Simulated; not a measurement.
Records of electronic-structure calculations.

**Photoemission of Ge(111) with Br**

The cell holds 32 atoms: 4 Br, 24 Ge and 4 H. Its edges and angles: a = 8.004 Å, b = 8.004 Å, c = 25.253 Å, α = 90.0°, β = 90.0°, γ = 60.0°. It derives from Ge. How the cell was made: terminated face; group: Br; share of top atoms: 1; rest: H; oxygen in back bonds: 0; lower face: H.; then relaxed. Regions: ad, 4 atoms (4 Br); L1, 4 atoms (4 Ge); L2, 4 atoms (4 Ge); L3, 4 atoms (4 Ge); mid, 4 atoms (4 Ge); rest, 12 atoms (8 Ge and 4 H). Vacuum lies along c.

- method: DFT, PBE, plane-wave PAW, default files, scalar-relativistic
- program: unnamed code
- settings of one run: cutoff 420 eV, 3×3×1 k-mesh, Fermi-Dirac occupations, smearing width 0.02 eV, photon energies (21.2, 40.8, 900, 1486.7, 5950) eV, gaussian fwhm 0.15 eV, lorentzian fwhm at zero 0.1 eV, sample temperature 77 K, light linear, analyser angle 30 deg from the beam (unpolarised) or the polarisation (linear), emission gaussian fwhm 0.2 eV, emission angle 45 deg from the normal, DOS method Gaussian, spectral half width 0.1 eV, supercell matrix ([2, 0, 0], [0, 2, 0], [0, 0, 1]), paw, dipole on, PAW set soft 2
- cost: 4 runs, 13 min in all on 8 threads of Arm Neoverse V2, shared host (the runs of this entry)
- notes: The program’s warnings: xc potential rough in thin density. At 1486.7 eV the valence spectrum has its highest listed peaks within 13 eV at 1.6 eV (Br 4p), 2.0 eV (Br 4p), 2.5 eV (Br 4p), 2.9 eV (Br 4p) and 4.0 eV (Br 4p), and the deeper Ge 3d line at 24.6 eV is higher still (without the spin–orbit splitting that a measurement shows). The affinity uses the Kohn–Sham gap, which is too small, so the true affinity is lower and the true ionisation potential usually higher.
- ionisation potential: 5.42 eV (upper face; lower face 4.18 eV)
- electron affinity (Kohn–Sham): 4.97 eV (slab's lowest empty level against the upper vacuum)
- Ge core shifts among the listed atoms, from the last listed one: -0.03 to +0.35 eV

The valence top of Ge(111) with Br lies 5.42 eV (upper face; lower face 4.18 eV) below the vacuum and the lowest empty level 4.97 eV below the vacuum of the upper face. No level with weight over 0.3 between −3.0 and 3.0 eV at the labelled points has over 60 % of its weight in the top region and under 6 % in the middle, the test used here for a surface state; levels near these limits can still be surface states of a thicker slab.

[Hosts, paths, dates, database ids (printed as entryN), source tags and the programs' standing remarks are cut or masked in the printed files.]

[Maps of the electrostatic potential energy from the program leave out the sawtooth potential of an applied field or a dipole correction, so their vacuum need not be flat; work functions include it.]
